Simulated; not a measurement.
# Ionisation potential and electron affinity of WSSe/WSSe (bilayer of trigonal-prismatic sheets)

How far do hybrids and GW move each band edge of WSSe/WSSe (bilayer of trigonal-prismatic sheets) on an absolute scale?

Program: an electronic-structure code. Level of theory: density functionals and G0W0, plane waves, PAW, Coulomb interaction cut off across the vacuum. Results are calculated unless marked as measured.

**1. Starting point**

The cell holds 6 atoms: 2 W, 2 S and 2 Se. Cell: a = 3.221 Å, b = 3.221 Å, c = 42.000 Å, α = 90.0°, β = 90.0°, γ = 120.0°. Regions: layer 1 (WSSe), 3 atoms (1 W, 1 S and 1 Se); layer 2 (WSSe), 3 atoms (1 W, 1 S and 1 Se). Vacuum lies along c.

The structure was relaxed with PBE-D3(BJ). In the band run's own cell and settings the largest force is 0.13 eV/Å. The runs that relaxed it are not among those shown. Spin-orbit coupling is left out unless a step names it. The Coulomb interaction is cut off across the vacuum.

**2. PBE, 9×9×1 mesh**

Levels along a band path, at the cheap level, show where the edges lie and whether the meshes to come will hold them.

This step: DFT, PBE, plane waves, PAW; PAW set soft_1.

The input, input.yaml:

```yaml
crystal:
  lattice:
    - [3.2206075182, 0.0, 0.0]
    - [-1.6103037591, 2.7891279264, 0.0]
    - [0.0, 0.0, 42.0]
  atoms:
    - { symbol: W, position: [0.3333333333, 0.6666666667, 0.4291374954] }
    - { symbol: S, position: [0.6666666667, 0.3333333333, 0.4657719506] }
    - { symbol: Se, position: [0.6666666667, 0.3333333333, 0.3882239616] }
    - { symbol: W, position: [0.6666666667, 0.3333333333, 0.5708793871] }
    - { symbol: S, position: [0.0, 0.0, 0.5342191129] }
    - { symbol: Se, position: [0.0, 0.0, 0.6117760384] }
  periodic: [true, true, false]
kpoints:
  mp_grid: { grid: [9, 9, 1] }
  band_path:
    path:
      - [0, 0, 0]
      - [0.5, 0, 0]
      - [0.3333333333333, 0.3333333333333, 0]
      - [0, 0, 0]
    npoints: 10
hamiltonian:
  xc: pbe
  pseudopotentials: { kind: paw, paw: { folder: soft_1 } }
scf:
  occupations: { method: fermi_dirac, width: 0.02 }
  n_extra_bands: 6
output:
  eigenvalues: true
  forces: true
  stress: true
  write_density: true
  write_potential: true
  elf: true
  volumetric_format: npy
```

Launch:

```bash
dft run input.yaml --threads 4 --pin off --max-ram 17510MiB --backend cpu --events-out ev --progress --plain --runs-dir out
```

Numbers of over 12 decimals in the logs are rounded to 6 here.

What it wrote:

```text
scf.n_extra_bands = 6 over 36 filled bands (N_el = 72.0): the run solves 42 bands
Engine: dft, aarch64-unknown-linux-gnu
Pseudopotentials: kind: paw
Pseudopotential: W, paw, valence charge 14, recommended cutoff 420 eV (normal), soft_1/W.paw
Pseudopotential: S, paw, valence charge 6, recommended cutoff 420 eV (normal), soft_1/S.paw
Pseudopotential: Se, paw, valence charge 16, recommended cutoff 420 eV (normal), soft_1/Se.paw
Functional definition: PBE
  parameter kappa = 0.804
  parameter beta = 0.066725
  exchange = pbe_x(kappa = kappa, mu = beta*pi^2/3)
  correlation = pbe_c(beta = beta)
Crystal: 6 atoms, lattice volume = 377.273 Å³
Basis set: ecut = 420 eV, 7485 PW (Γ), exchange–correlation on 48×48×576 points (8 copies of the dense FFT grid, shifted against one another)
Bands: 42, of which v1, the nominal top of the filled ones, is band 36 counted from 1 (35 counted from 0)
Symmetry: 6 space group operations
Space group: P3m1 (ITA 156), of the structure as read, at distance tolerance 7.2e-5 Å
k-points: 12 of 81 (time reversal used)
Non-local potential: W, projectors of the file, l = 0: 3, l = 1: 2, l = 2: 2, l = 3: 1
Non-local potential: S, projectors of the file, l = 0: 2, l = 1: 2, l = 2: 1
Non-local potential: Se, projectors of the file, l = 0: 2, l = 1: 2, l = 2: 3, l = 3: 1
PAW form: soft (Blöchl's): semilocal exchange-correlation on the pseudo side does not see the compensation charge
PAW one-centre angular grid: W, 590 points (default); XC on 64 Gauss nodes
PAW one-centre angular grid: S, 110 points (default); XC on 64 Gauss nodes
PAW one-centre angular grid: Se, 590 points (default); XC on 64 Gauss nodes
Initial density: superposition of atomic densities (neutral atoms: chi_scale 0, normalization atom)
Initial wavefunctions: pseudopotential atomic-orbital guess
Functional: x = pbe(κ = 0.804, μ = 0.219515), c = pbe(β = 0.066725)
SCF iter   1: F=—  HF=-33518.885006 eV  |F-HF|=—  |Δ(HF+E_count)|=         —  Δρ=2.21e-2  dr2=3.00e0  ethr=3.10e-3  ⟨swp⟩=15.1  Hψ=3264  notcnv=0
preconditioner: auto → Resta (q_TF=auto, 2.070 Å⁻¹)  ε∞=2.9  [insulator: Δε(μ)=1.211 eV  Ē_g=8.426 eV  σ=0.020 eV  W_gap=1.00  n_scr=26 (ndim 8)  ℏωp=11.5 eV  f_vac=0.685  D(μ)=0.00/eV (n_scr^D=0)  ε∞_Penn≈2.9  vacuum switching on, ρ_ref=5.1e-3 e/Å³]
SCF iter   2: F=—  HF=-33518.323472 eV  |F-HF|=—  |Δ(HF+E_count)|=   5.62e-1  Δρ=1.11e-2  dr2=1.40e0  ethr=3.10e-3  ⟨swp⟩=4.2  Hψ=1030  notcnv=0  defer=16
SCF iter   3: F=—  HF=-33518.263478 eV  |F-HF|=—  |Δ(HF+E_count)|=   6.00e-2  Δρ=7.06e-3  dr2=1.21e0  ethr=1.94e-3  ⟨swp⟩=4.4  Hψ=977  notcnv=0  defer=21
SCF iter   4: F=—  HF=-33518.150494 eV  |F-HF|=—  |Δ(HF+E_count)|=   1.13e-1  Δρ=2.52e-3  dr2=2.83e-2  ethr=1.68e-3  ⟨swp⟩=3.2  Hψ=848  notcnv=0  defer=19
SCF iter   5: F=—  HF=-33518.158850 eV  |F-HF|=—  |Δ(HF+E_count)|=   8.36e-3  Δρ=1.76e-3  dr2=1.17e-2  ethr=3.93e-5  ⟨swp⟩=4.1  Hψ=1237  notcnv=0  defer=19
SCF iter   6: F=—  HF=-33518.156951 eV  |F-HF|=—  |Δ(HF+E_count)|=   1.90e-3  Δρ=4.95e-4  dr2=1.09e-3  ethr=1.62e-5  ⟨swp⟩=3.2  Hψ=1048  notcnv=0  defer=19
SCF iter   7: F=—  HF=-33518.157153 eV  |F-HF|=—  |Δ(HF+E_count)|=   2.02e-4  Δρ=1.95e-4  dr2=2.05e-4  ethr=1.52e-6  ⟨swp⟩=3.1  Hψ=1009  notcnv=0  defer=19
SCF iter   8: F=—  HF=-33518.157218 eV  |F-HF|=—  |Δ(HF+E_count)|=   6.50e-5  Δρ=1.15e-4  dr2=5.80e-4  ethr=2.85e-7  ⟨swp⟩=4.7  Hψ=1322  notcnv=0  defer=19  recentre
SCF iter   9: F=—  HF=-33518.157191 eV  |F-HF|=—  |Δ(HF+E_count)|=   2.74e-5  Δρ=1.04e-4  dr2=5.62e-5  ethr=2.85e-7  ⟨swp⟩=3.0  Hψ=765  notcnv=0  defer=19
SCF iter  10: F=—  HF=-33518.157210 eV  |F-HF|=—  |Δ(HF+E_count)|=   1.90e-5  Δρ=2.04e-5  dr2=1.62e-6  ethr=7.80e-8  ⟨swp⟩=4.0  Hψ=1235  notcnv=0  defer=19
SCF iter  11: F=—  HF=-33518.157210 eV  |F-HF|=—  |Δ(HF+E_count)|=   2.62e-7  Δρ=8.00e-6  dr2=5.70e-7  ethr=2.25e-9  ⟨swp⟩=3.6  Hψ=1116  notcnv=0  defer=19
SCF iter  12: F=-33518.157210 eV  HF=-33518.157210 eV  |F-HF|=1.73e-8  |Δ(HF+E_count)|=   5.96e-8  Δρ=3.70e-6  dr2=7.43e-8  ethr=1.39e-10  ⟨swp⟩=26.8  Hψ=5872  notcnv=0
SCF 1 converged in 12 iterations: F = -33518.157210 eV  dr2 = 7.43e-8
[...]
NSCF: frozen V_eff on 31 k-points
WARN: The input density's exchange-correlation potential varies sharply where the density is thin. Do not read a vacuum level from v_tot or v_xc, or from such a field of the output density. On a cell that repeats whose density bears no net charge and no dipole along the vacuum's axis use v_es (v_loc + v_h of the components); under efield.dipole_correction with no amplitude use v_es + v_field, which holds any external [...]
SCF converged after 12 iterations
Free energy (F): -33518.157210 eV
Harris-Foulkes:  -33518.157210 eV  (|F-HF|=1.73e-8)
Internal energy: -33518.157210 eV  (E = F + TS)
E sigma→0 (E₀):  -33518.157210 eV
Fermi energy:    -3.869204 eV
--- Per-component energies (eV) ---
  E_band       = -2258.253101
  E_kinetic    = 1279.399077
  E_local      = -334160.429423  (includes V_loc(G=0)·N_el)
  E_nonlocal   = -690.135095
  E_hartree    = 166421.421267
  E_xc         = -884.950927
  E_vxc        = -811.116255  (∫ρ·V_xc dr)
  E_paw        = -22632.094520  (= ΣΔE_a)
  E_vpaw       = -718.746779  (= ΣTr[D̂ρ^β])
  E_aug_tail   = -0.000431  (compensation charges beyond the density's cutoff)
  E_ewald      = 157148.632843
  E_smearing   = -0.000000  (= −TS)
  E_closure    = 0.000000  (closes the sum)
  Σ components = -33518.157210   (vs F -33518.157210, Δ=0.00e0)
--- Forces (eV/Å), atoms counted from 1 ---
  atom   1  W      0.00000000     0.00000000    -0.08307681
  atom   2  S      0.00000000     0.00000000    -0.02260626
  atom   3  Se    -0.00000000    -0.00000000    -0.12677748
  atom   4  W      0.00000000     0.00000000     0.08190759
  atom   5  S      0.00000000    -0.00000000     0.02336877
  atom   6  Se     0.00000000    -0.00000000     0.12716991
  max |Σ_I F_I| component: 1.43e-5 eV/Å
--- 2D stress c σ (N/m, compression-positive) ---
        4.278605       0.000000       0.000000
       -0.000000       4.278605       0.000000
        0.000000       0.000000       0.000000
  P = ½ c Tr σ = 4.2786 N/m
--- Band table (eV; the first three rows and the last of 12) ---
  k-point 0: bands = [... 32 lower, -6.2037, -6.2037, -5.4939, -4.3976, -2.1568, -2.1568, -2.0008, -2.0008, ... 2 higher]
  k-point 1: bands = [... 32 lower, -6.3783, -6.2626, -5.5088, -4.7464, -2.5095, -2.4094, -2.2273, -2.1802, ... 2 higher]
  k-point 2: bands = [... 32 lower, -6.6092, -6.5420, -5.8213, -5.5705, -3.1094, -2.8213, -2.5190, -2.3475, ... 2 higher]
  k-point 11: bands = [... 32 lower, -7.4868, -7.3251, -5.0785, -4.9811, -3.2632, -3.1772, -2.0626, -1.9862, ... 2 higher]
```

Run time: 15 s. Hardware: 4 threads of Arm Neoverse V1, shared host; peak memory 0.89 GiB.

Reading the cycles: dr2 is the Hartree energy of the density residual (eV), the measure of convergence; HF is the Harris–Foulkes estimate of the energy, which meets the free energy F at convergence.

This step gave:

```
filled bands                    : 36
gap                             : 1.024 eV
valence top at                  : Γ
conduction bottom at            : k = (0.167, 0.167, 0.000)
least direct gap                : 1.718 eV
cell height                     : 42 Å
thickness between outer atoms   : 9.389 Å
ionisation potential (top face) : 4.352 eV
electron affinity (top face)    : 3.328 eV
```

The gap is indirect, with the least direct gap 0.69 eV higher.

The planar mean of the electrostatic potential energy oscillates, so the rows of the table below give means over windows of 1 Å about each position, cut where the curve ends. Its maxima inside the range that stand out by 2 % of the span (Å: eV): -2.0: -12.0, 0.0: -0.342, 2.0: -12.0. Its minima: -2.9: -19.1, -1.6: -13.4, 1.6: -13.5, 2.9: -19.2.

The planar mean of the electrostatic potential energy by height above the sheet's middle; means over each step:

```
height above the sheet's middle (Å)  planar mean of the electrostatic potential energy (eV)
                                -11                                                  0.0454
                                -10                                                  0.0454
                                 -9                                                  0.0451
                                 -8                                                  0.0408
                                 -7                                                 -0.0377
                                 -6                                                   -1.63
                                 -5                                                   -8.00
                                 -4                                                   -11.0
                                 -3                                                   -17.9
                                 -2                                                   -13.2
                                 -1                                                   -8.77
                                  0                                                  -0.924
                                  1                                                   -8.84
                                  2                                                   -13.2
                                  3                                                   -18.0
                                  4                                                   -11.1
                                  5                                                   -8.09
                                  6                                                   -1.72
                                  7                                                  -0.129
                                  8                                                 -0.0499
                                  9                                                 -0.0457
                                 10                                                 -0.0454
                                 11                                                 -0.0454
```

(Continued in part 2 of 2.)

[Paths, hosts, dates, memory and timing lines, banners, echoed tables and standing remarks are left out of the program output.]

[Logs are printed without paths, hosts, clocks, repeated set-up lines and the standing remarks that a program may print on its own settings, such as how far it seeks lower states.]

[Runs of the session that timed out or met a known fault of the program may be left out.]

[Cells called generated may have been cut or substituted from an entry of the Crystallography Open Database or the Materials Project.]

[Hosts, paths, dates, database ids (printed as entryN), source tags and the programs' standing remarks are cut or masked in the printed files.]
